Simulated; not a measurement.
# Stack of 1T-BiSI under bismuthene, shifted by two thirds of the diagonal in a perpendicular field, part 3 of 3

Wanted: the out-of-plane response of the stack of 1T-BiSI under bismuthene, shifted by two thirds of the diagonal. A positive field points along +c.

Plane-wave DFT, PBE-D3(BJ), built-in PAW (the session's first sound run).

So far. Step 8 (Atoms held, field 0.35 V/Å): The dipole is 0.344 e·Å, 0.331 e·Å from its value without field.

**9. Response, atoms held**

This step: plane-wave DFT, PBE-D3(BJ), built-in PAW; response to a field along the normal, atoms held.

The dipoles give the slope, and the difference of two potentials shows where the field is screened.

Numbers from this step:

| Item | Value |
| --- | --- |
| equivalent conductor thickness p/(ε₀AE) | 11.24 Å |
| distance between the outer atoms | 8.902 Å |

The dipole of the cell by applied field:

```csv
applied field (V/Å),dipole of the cell (e·Å)
-0.200,-0.175
-0.100,-0.0811
0.000,0.0133
0.100,0.108
0.200,0.202
0.350,0.344
```

Local field over the applied field, running mean. From the potentials at -0.1 and 0.1 V/Å; running mean over 2.5 Å. Local field over applied field against z:

z (Å), local field over applied field and a bar from the least value:
```
      4.5      0.998 ##############################
      5.0      0.995 ##############################
      5.5      0.986 ##############################
      6.0      0.960 #############################
      6.5      0.898 ###########################
      7.0      0.782 ########################
      7.5      0.623 ###################
      8.0      0.449 ##############
      8.5      0.283 #########
      9.0      0.151 #####
      9.5      0.075 ###
     10.0      0.045 ##
     10.5      0.035 ##
     11.0      0.030 ##
     11.5      0.029 ##
     12.0      0.030 ##
     12.5      0.042 ##
     13.0      0.064 ###
     13.5      0.084 ###
     14.0      0.092 ###
     14.5      0.084 ###
     15.0      0.058 ##
     15.5      0.020 #
     16.0     -0.012 
     16.5     -0.023 
     17.0     -0.011 
     17.5      0.026 #
     18.0      0.105 ####
     18.5      0.232 #######
     19.0      0.389 ############
     19.5      0.558 #################
     20.0      0.719 ######################
     20.5      0.847 ##########################
     21.0      0.926 ############################
     21.5      0.967 #############################
     22.0      0.986 ##############################
     22.5      0.994 ##############################
```

Electrons, planar mean, per unit field. Induced electron density against z:

z (Å), induced electron density (e/Å³ per V/Å) and a bar from the least value:
```
      4.5    0.00001 ##############
      5.0    0.00002 ##############
      5.5    0.00006 ##############
      6.0    0.00019 ###############
      6.5    0.00052 ################
      7.0    0.00131 ####################
      7.5    0.00270 ###########################
      8.0    0.00331 ##############################
      8.5    0.00157 #####################
      9.0    0.00074 #################
      9.5    0.00029 ###############
     10.0   -0.00003 ##############
     10.5   -0.00007 #############
     11.0    0.00001 ##############
     11.5    0.00016 ###############
     12.0    0.00001 ##############
     12.5    0.00000 ##############
     13.0   -0.00049 ###########
     13.5   -0.00067 ##########
     14.0   -0.00016 #############
     14.5    0.00046 ################
     15.0    0.00086 ##################
     15.5    0.00041 ################
     16.0    0.00030 ###############
     16.5    0.00014 ##############
     17.0   -0.00044 ############
     17.5   -0.00040 ############
     18.0   -0.00088 #########
     18.5   -0.00130 #######
     19.0   -0.00280 
     19.5   -0.00269 #
     20.0   -0.00165 ######
     20.5   -0.00083 ##########
     21.0   -0.00038 ############
     21.5   -0.00017 #############
     22.0   -0.00007 #############
     22.5   -0.00003 ##############
```

By hand: between -0.1 and 0.1 V/Å the dipole changes by 0.1888 e·Å, a slope of 0.9438 e·Å²/V. A perfect conductor of thickness t has p = ε₀AEt, so t = 180.95 × 0.9438 / 15.188 = 11.24 Å (e/ε₀ = 180.95 V·Å, A in Å²).

The induced dipole is that of a conductor 11.24 Å thick.

**10. With spin-orbit coupling**

This step: plane-wave DFT, PBE, fully relativistic PAW with spin-orbit coupling.

Heavy atoms split their bands by spin-orbit coupling, so this run uses fully relativistic files and two-component states.

Input file input.yaml:

```yaml
crystal:
  lattice:
    - [4.1878553595, 0.0, 0.0]
    - [-2.0939276798, 3.6267891287, 0.0]
    - [0.0, 0.0, 26.9024666419]
  atoms:
    - { symbol: I, position: [0.6666666667, 0.3333333333, 0.3345418143] }
    - { symbol: Bi, position: [0.0, 0.0, 0.4144807742] }
    - { symbol: S, position: [0.3333333333, 0.6666666667, 0.4640356335] }
    - { symbol: Bi, position: [0.3333333333, 0.6666666667, 0.5983382983] }
    - { symbol: Bi, position: [0.0, 0.0, 0.6654581857] }
kpoints:
  mp_grid: { grid: [12, 12, 1] }
  band_path: { path: [[0, 0, 0], [0.12, 0, 0]], npoints: 24 }
hamiltonian:
  xc: pbe
  pseudopotentials: { kind: paw_fr }
magnetization:
  noncollinear: true
  spin_orbit: true
scf:
  occupations: { method: fermi_dirac, width: 0.05 }
  convergence: { dr2_threshold: 1.0e-09 }
efield:
  axis: 3
  dipole_correction: true
  ramp_position: 0.97
  ramp_width: 0.06
  amplitude: 0
output:
  write_potential: true
  write_density: true
  volumetric_format: npy
```

Started as:

```bash
dft run input.yaml --threads 4 --pin off --max-ram 6144MiB --backend cpu --events-out ev --progress --plain --runs-dir out
```

Numbers of over 12 decimals in the logs are rounded to 6 here.

What it wrote:

```text
[...]
non-collinear run that drives no moment, with spin-orbit: no starting moment large enough to seed its density (crystal.atoms[].spin), no starting occupations that ask for one, no magnetisation constraint and no magnetic field, so the semilocal B_xc is pinned to zero
Crystal: 5 atoms, lattice volume = 408.607 Å³
Basis set: ecut = 420 eV, 7883 PW (Γ)
Bands: 82, of which v1, the nominal top of the filled ones, is band 68 counted from 1 (67 counted from 0)
Symmetry: 6 space group operations + 6 with time reversal
[...]
k-points: 19 of 144 (time reversal used)
Projection manifold: j_resolved (fully-relativistic pseudo-atomic orbitals)
[...]
SCF iter   1: F=—  HF=-45734.590514 eV  |F-HF|=—  |Δ(HF+E_count)|=         —  Δρ=1.59e-2  dr2=2.54e0  dr2_m=0.00e0 (ungated)  ethr=3.10e-3  |M|=0.00e0 ∫|m|=0.00e0 μB  |m|>n=0.0e0 m-floor=0.0e0 τ_xc=0.0e0  β_m=1.00  p=0.000 e·Å  D=3.17e-8 V/Å  ΔV_dip=-0.00 eV  dr2_dipole=2.69e-3  V_vac-E_F(+/−)=4.74/4.74 eV  ⟨swp⟩=11.4  Hψ=8626  notcnv=0  defer=22
[...]
spin=Noncollinear: LDOS preconditioning applied to the charge; magnetization (m_x, m_y, m_z) channels mix plain (no charge-response kernel on spin).
SCF iter   2: F=—  HF=-45735.108333 eV  |F-HF|=—  |Δ(HF+E_count)|=   5.18e-1  Δρ=2.09e-2  dr2=8.03e0  dr2_m=0.00e0 (ungated)  ethr=3.10e-3  |M|=0.00e0 ∫|m|=0.00e0 μB  |m|>n=0.0e0 m-floor=0.0e0 τ_xc=0.0e0  β_m=0.53  p=0.110 e·Å  D=4.89e-2 V/Å  ΔV_dip=-1.31 eV  dr2_dipole=1.49e-1  V_vac-E_F(+/−)=3.21/4.53 eV  ⟨swp⟩=5.0  Hψ=3089  notcnv=0  defer=47  recentre
[...]
SCF iter  12: F=-45734.011507 eV  HF=-45734.011507 eV  |F-HF|=1.75e-10  |Δ(HF+E_count)|=   2.04e-9  Δρ=1.80e-7  dr2=9.69e-11  dr2_m=0.00e0 (ungated)  ethr=1.47e-12  |M|=0.00e0 ∫|m|=0.00e0 μB  |m|>n=0.0e0 m-floor=0.0e0 τ_xc=0.0e0  p=0.081 e·Å  D=3.57e-2 V/Å  ΔV_dip=-0.96 eV  dr2_dipole=2.22e-12  V_vac-E_F(+/−)=3.77/4.73 eV  ⟨swp⟩=15.3  Hψ=6304  notcnv=0
SCF 1 converged in 12 iterations: F = -45734.011507 eV  dr2 = 9.69e-11
[...]
SCF converged after 12 iterations
Magnetization: |M| = 0.0000 μB,  M = (+0.0000, +0.0000, +0.0000) μB
Absolute magnetization: 0.0000 μB (∫|m|)
  site 0: m = (+0.0000, +0.0000, +0.0000) μB, |m| = 0.0000 μB  (R = 1.33 Å)
  site 1: m = (+0.0000, +0.0000, +0.0000) μB, |m| = 0.0000 μB  (R = 1.14 Å)
  site 2: m = (+0.0000, +0.0000, +0.0000) μB, |m| = 0.0000 μB  (R = 1.14 Å)
  site 3: m = (+0.0000, +0.0000, +0.0000) μB, |m| = 0.0000 μB  (R = 1.24 Å)
  site 4: m = (+0.0000, +0.0000, +0.0000) μB, |m| = 0.0000 μB  (R = 1.24 Å)
Free energy (F): -45734.011507 eV
[...]
Internal energy: -45734.005877 eV  (E = F + TS)
E sigma→0 (E₀):  -45734.008692 eV
Entropy (-TS):   -0.005630 eV (-1.126 meV/atom)
Fermi energy:    1.008233 eV
Dipole field:    D = 0.035722 V/Å  (p = 0.080664 e·Å, saw-weighted, corrected)
Work function:   Φ+ = 3.7663 eV   Φ− = 4.7273 eV
[...]
--- Band table (eV; the first three rows and the last of 19) ---
  k-point 0: bands = [... 64 lower, 0.8023, 0.8023, 0.9163, 0.9163, 1.3410, 1.3410, 1.8370, 1.8370, ... 10 higher]
  k-point 1: bands = [... 64 lower, 0.2268, 0.5781, 0.7772, 1.0812, 1.1680, 1.2473, 2.0029, 2.0847, ... 10 higher]
  k-point 2: bands = [... 64 lower, -0.3227, -0.0750, 0.7749, 0.8365, 1.0581, 1.5166, 1.8904, 1.9653, ... 10 higher]
  k-point 18: bands = [... 64 lower, -1.1465, -0.8594, -0.7099, -0.5543, 1.7380, 1.7461, 2.2728, 2.6210, ... 10 higher]
```

Run time: 35 s. Hardware: 4 threads of AMD EPYC 9R45, shared host; peak memory 3.2 GiB; 2.3 min of CPU time.

This step gave:

```
energy at zero smearing        : -45734.0087 eV
work function, upper face      : 3.766 eV
work function, lower face      : 4.727 eV
dipole along the normal        : 0.08066 e·Å
step between the vacuum levels : -0.9610 eV
```

The electronic bands at the labelled points (eV, zero at the Fermi level):

```csv
point,band 64,band 65,band 66,band 67,band 68,band 69,band 70,band 71
Γ,-1.33,-0.21,-0.21,-0.09,-0.09,0.33,0.33,0.83
halfway,-1.41,-0.56,-0.28,-0.19,0.07,0.10,0.30,0.96
end,-1.47,-1.10,-0.75,-0.20,0.02,0.03,0.38,0.99
```

The work function of the upper face is 3.77 eV.

**11. Spin splitting near the zone centre, field 0**

This step: plane-wave DFT, PBE, fully relativistic PAW with spin-orbit coupling; spin splitting near the zone centre.

Levels that meet at the zone centre are followed outwards; a split that grows in proportion to k gives the Rashba parameter as ΔE/2k.

Numbers from this step:

| Quantity | Value |
| --- | --- |
| largest split over 2k that stays linear in k | 2.578 eV Å |

Groups of levels that meet at the zone centre and whose split, tested at two k, grows in proportion to k or stays under 1 meV; groups that fail this test are left out. Spin splitting, by row:

```csv
level at the first point (eV from the Fermi level),states,split at k = 0.026 1/A (eV),split over 2k (eV Å)
-1.731,2,0.0339,0.6522
0.3328,2,0.134,2.578
1.488,2,0.0552,1.062
1.99,2,0.0089,0.1712
2.12,2,0,0
```

**12. With spin-orbit coupling, field 0.2 V/Å**

This step: plane-wave DFT, PBE, fully relativistic PAW with spin-orbit coupling.

The same in a field along the normal.

Changes to input.yaml since step 10:

```diff
@@ -28,3 +28,3 @@
   ramp_width: 0.06
-  amplitude: 0
+  amplitude: 0.2
 output:
```

What it wrote:

```text
[...]
Crystal: 5 atoms, lattice volume = 408.607 Å³
Basis set: ecut = 420 eV, 7883 PW (Γ)
Bands: 82, of which v1, the nominal top of the filled ones, is band 68 counted from 1 (67 counted from 0)
Symmetry: 6 space group operations + 6 with time reversal
[...]
k-points: 19 of 144 (time reversal used)
[...]
k-point 0: bands = [... 64 lower, 0.7970, 0.7970, 0.9949, 0.9949, 1.3899, 1.3899, 1.8907, 1.8907, ... 10 higher]
  k-point 1: bands = [... 64 lower, 0.3042, 0.6183, 0.7787, 1.1509, 1.1832, 1.2804, 2.0655, 2.1372, ... 10 higher]
  k-point 2: bands = [... 64 lower, -0.2870, -0.0396, 0.8155, 0.8976, 1.0768, 1.5135, 1.9552, 2.0228, ... 10 higher]
  k-point 18: bands = [... 64 lower, -1.0885, -0.8175, -0.7188, -0.5678, 1.7947, 1.8126, 2.2716, 2.6154, ... 10 higher]
[key lines of the parts left out:]
SCF converged after 12 iterations
Magnetization: |M| = 0.0000 μB,  M = (+0.0000, +0.0000, +0.0000) μB
Free energy (F): -45734.046560 eV
Fermi energy:    1.042373 eV
Dipole field:    D = 0.119465 V/Å  (p = 0.269764 e·Å, saw-weighted, corrected)
```

Elapsed: 34 s, on 4 threads; peak memory 3.2 GiB; 2.2 min of CPU time.

Numbers from this step:

| Property | Result |
| --- | --- |
| energy at zero smearing | -45734.0435 eV |
| dipole along the normal | 0.2698 e·Å |

The dipole is 0.270 e·Å.

**13. Spin splitting near the zone centre, field 0.2 V/Å**

This step: plane-wave DFT, PBE, fully relativistic PAW with spin-orbit coupling; spin splitting near the zone centre.

This step gave:

```yaml
largest_split_over_2k_that_stays_linear_in_k: 2.517 eV Å
```

**14. Varying the input**

This step: plane-wave DFT, PBE-D3(BJ), built-in PAW.

An input spoilt on purpose, to show how the run answers: it repeats the earlier run at 0.1 V/Å with efield.amplitude from 0.1 to 1.5, and scf.max_iter set to 75.

input.yaml, the sections that differ from step 12:

```yaml
kpoints:
  mp_grid: { grid: [12, 12, 1] }
  band_path:
    path: [[0, 0, 0], [0.5, 0, 0], [0.33333333, 0.33333333, 0], [0, 0, 0]]
    npoints: 16
hamiltonian:
  xc: pbe
  dispersion: d3bj
scf:
  occupations: { method: fermi_dirac, width: 0.05 }
  convergence: { dr2_threshold: 1.0e-10 }
  max_iter: 75
efield:
  axis: 3
  dipole_correction: true
  ramp_position: 0.97
  ramp_width: 0.06
  amplitude: 1.5
# crystal, output: as in step 12
# magnetization: removed
```

What it wrote:

```text
[...]
Crystal: 5 atoms, lattice volume = 408.607 Å³
Basis set: ecut = 420 eV, 7883 PW (Γ)
Bands: 41, of which v1, the nominal top of the filled ones, is band 34 counted from 1 (33 counted from 0)
Symmetry: 6 space group operations
[...]
k-points: 19 of 144 (time reversal used)
[...]
SCF iter   1: F=—  HF=-45609.591266 eV  |F-HF|=—  |Δ(HF+E_count)|=         —  Δρ=1.86e-2  dr2=7.87e0  ethr=3.10e-3  p=1.910 e·Å  D=8.46e-1 V/Å  ΔV_dip=-22.76 eV  dr2_dipole=2.48e0  V_vac-E_F(+/−)=13.76/4.63 eV  ⟨swp⟩=13.1  Hψ=4534  notcnv=0  defer=1
[...]
SCF iter  18: F=-45608.078719 eV  HF=-45608.078719 eV  |F-HF|=2.91e-11  |Δ(HF+E_count)|=  5.09e-11  Δρ=4.71e-8  dr2=1.19e-11  ethr=1.00e-12  p=1.459 e·Å  D=6.46e-1 V/Å  ΔV_dip=-17.38 eV  dr2_dipole=1.81e-12  V_vac-E_F(+/−)=13.49/-0.52 eV  ⟨swp⟩=12.1  Hψ=3157  notcnv=0
WARN: efield: at this solve's end the planar-averaged density reaches 3.15e-4 e/Å³ inside the ramp window [0.9328, 0.1677] (bound 1e-5 e/Å³); the window's nearer edge stands 4.49 Å from this solve's nearest atom along the axis. Its free energy, forces, stress, dipole, levels and responses can be off, and this figure does not tell by how much. The cell may have no vacuum along `efield.axis`. A short vacuum, a low `basis.ecutwfc` or `basis.ecutrho_ratio` and negative occupations (`scf.occupations.method`) can put density there. See the manual's quickstart, § The vacuum guard
SCF 1 converged in 18 iterations: F = -45608.078719 eV  dr2 = 1.19e-11
[...]
SCF converged after 18 iterations
Free energy (F): -45608.078719 eV
[...]
Internal energy: -45608.070959 eV  (E = F + TS)
E sigma→0 (E₀):  -45608.074839 eV
Entropy (-TS):   -0.007760 eV (-1.552 meV/atom)
Fermi energy:    1.149878 eV
Dipole field:    D = 0.645985 V/Å  (p = 1.458703 e·Å, saw-weighted, corrected)
Work function:   not extracted (applied field tilts the vacuum); planar V_es + V_field profile in the machine report
[...]
Vacuum region:   at the solve's end the planar-averaged density reaches 3.15e-4 e/Å³ inside the ramp window [0.9328, 0.1677] (bound 1e-5 e/Å³)
[...]
--- Band table (eV; the first three rows and the last of 19) ---
  k-point 0: bands = [... 30 lower, -1.4211, 0.5942, 0.8158, 1.4775, 1.5780, 1.5780, 1.8653, 1.8653, ... 3 higher]
  k-point 1: bands = [... 30 lower, -1.4207, 0.5977, 0.7518, 1.0264, 1.4056, 1.4743, 1.9514, 1.9721, ... 3 higher]
  k-point 2: bands = [... 30 lower, -1.1826, -0.3068, 0.5565, 1.0184, 1.2168, 1.6656, 2.2390, 2.3006, ... 3 higher]
  k-point 18: bands = [... 30 lower, -2.0504, -1.3802, -0.8083, -0.7523, 2.2941, 2.5429, 2.8476, 2.9628, ... 3 higher]
```

Run time: 7.3 s. Hardware: 4 threads; peak memory 0.98 GiB.

```csv
quantity,this run,earlier run,difference
dipole along the normal (e·Å),1.459,0.1077,1.4
```

The applied field differs between the two, so the dipoles differ in any case.

In so strong a field the program warns of density in the ramp of the sawtooth; these numbers are not the system's.

**15. A changed input**

This step: plane-wave DFT, PBE-D3(BJ), built-in PAW, but for the change named below.

Another changed input: it repeats the earlier run at 0.1 V/Å with scf.occupations.method from fermi_dirac to gaussian, scf.occupations.width from 0.05 to 0.3 and hamiltonian.dispersion from d3bj to d4.

Changes to input.yaml since step 14:

```diff
@@ -18,7 +18,6 @@
   xc: pbe
-  dispersion: d3bj
+  dispersion: d4
 scf:
-  occupations: { method: fermi_dirac, width: 0.05 }
+  occupations: { method: gaussian, width: 0.3 }
   convergence: { dr2_threshold: 1.0e-10 }
-  max_iter: 75
 efield:
@@ -28,3 +27,3 @@
   ramp_width: 0.06
-  amplitude: 1.5
+  amplitude: 0.1
 output:
```

What it wrote:

```text
[...]
Crystal: 5 atoms, lattice volume = 408.607 Å³
Basis set: ecut = 420 eV, 7883 PW (Γ)
Bands: 41, of which v1, the nominal top of the filled ones, is band 34 counted from 1 (33 counted from 0)
Symmetry: 6 space group operations
[...]
k-points: 19 of 144 (time reversal used)
[...]
SCF iter   1: F=—  HF=-45607.935563 eV  |F-HF|=—  |Δ(HF+E_count)|=         —  Δρ=1.74e-2  dr2=3.43e0  ethr=3.10e-3  p=0.096 e·Å  D=4.23e-2 V/Å  ΔV_dip=-1.14 eV  dr2_dipole=1.06e-1  V_vac-E_F(+/−)=5.06/3.74 eV  ⟨swp⟩=9.8  Hψ=3912  notcnv=0
[...]
SCF iter  16: F=-45607.204730 eV  HF=-45607.204730 eV  |F-HF|=4.37e-11  |Δ(HF+E_count)|=  7.28e-11  Δρ=6.60e-8  dr2=1.76e-11  ethr=1.00e-12  p=0.115 e·Å  D=5.07e-2 V/Å  ΔV_dip=-1.36 eV  dr2_dipole=1.35e-15  V_vac-E_F(+/−)=4.53/3.43 eV  ⟨swp⟩=10.7  Hψ=2360  notcnv=0
SCF 1 converged in 16 iterations: F = -45607.204730 eV  dr2 = 1.76e-11
[...]
SCF converged after 16 iterations
Free energy (F): -45607.204730 eV
[...]
Internal energy: -45607.175078 eV  (E = F + TS)
E sigma→0 (E₀):  -45607.189904 eV
Entropy (-TS):   -0.029652 eV (-5.930 meV/atom)
Fermi energy:    1.275289 eV
Dipole field:    D = 0.050732 V/Å  (p = 0.114557 e·Å, saw-weighted, corrected)
Work function:   not extracted (applied field tilts the vacuum); planar V_es + V_field profile in the machine report
[...]
--- Band table (eV; the first three rows and the last of 19) ---
  k-point 0: bands = [... 30 lower, -1.0288, 0.3125, 1.2197, 1.4142, 1.4142, 2.1385, 2.1385, 2.2211, ... 3 higher]
  k-point 1: bands = [... 30 lower, -1.0443, 0.2891, 0.6097, 1.2395, 1.3977, 2.1718, 2.2481, 2.8593, ... 3 higher]
  k-point 2: bands = [... 30 lower, -0.9105, -0.5057, 0.3401, 0.8512, 1.5271, 2.4515, 2.5179, 2.6343, ... 3 higher]
  k-point 18: bands = [... 30 lower, -1.8198, -1.1488, -0.9449, -0.8908, 2.1154, 2.8329, 3.1281, 3.2761, ... 3 higher]
```

It took 6.1 s on 4 threads; peak memory 0.97 GiB.

```csv
quantity,this run,earlier run,difference
dipole along the normal (e·Å),0.1146,0.1077,0.0069
```

It moves by +0.00688 e·Å.

The change shows in the results, which are not taken further.

**16. Summary of results**

```json
{"gap without field": "none", "work function, upper face": "3.90 eV", "step between the vacuum levels": "-0.158 eV", "equivalent conductor thickness, atoms held": "11.2 Å", "largest split over 2k that stays linear in k at 0 V/Å": "2.58 eV Å", "largest split over 2k that stays linear in k at 0.2 V/Å": "2.52 eV Å"}
```

The induced dipole equals that of a perfect conductor 11.24 Å thick, while the outer atoms lie 8.90 Å apart. The two faces differ: the vacuum level above lies 0.16 eV lower than the one below. There is no gap over 0.03 eV, with or without the field. The field series itself is without spin-orbit coupling.

[Logs are printed without paths, hosts, clocks, repeated set-up lines and the standing remarks that a program may print on its own settings, such as how far it seeks lower states.]

[Hosts, paths, dates, database ids (printed as entryN), source tags and the programs' standing remarks are cut or masked in the printed files.]

[Maps of the electrostatic potential energy from the program leave out the sawtooth potential of an applied field or a dipole correction, so their vacuum need not be flat; planar profiles and work functions include it.]
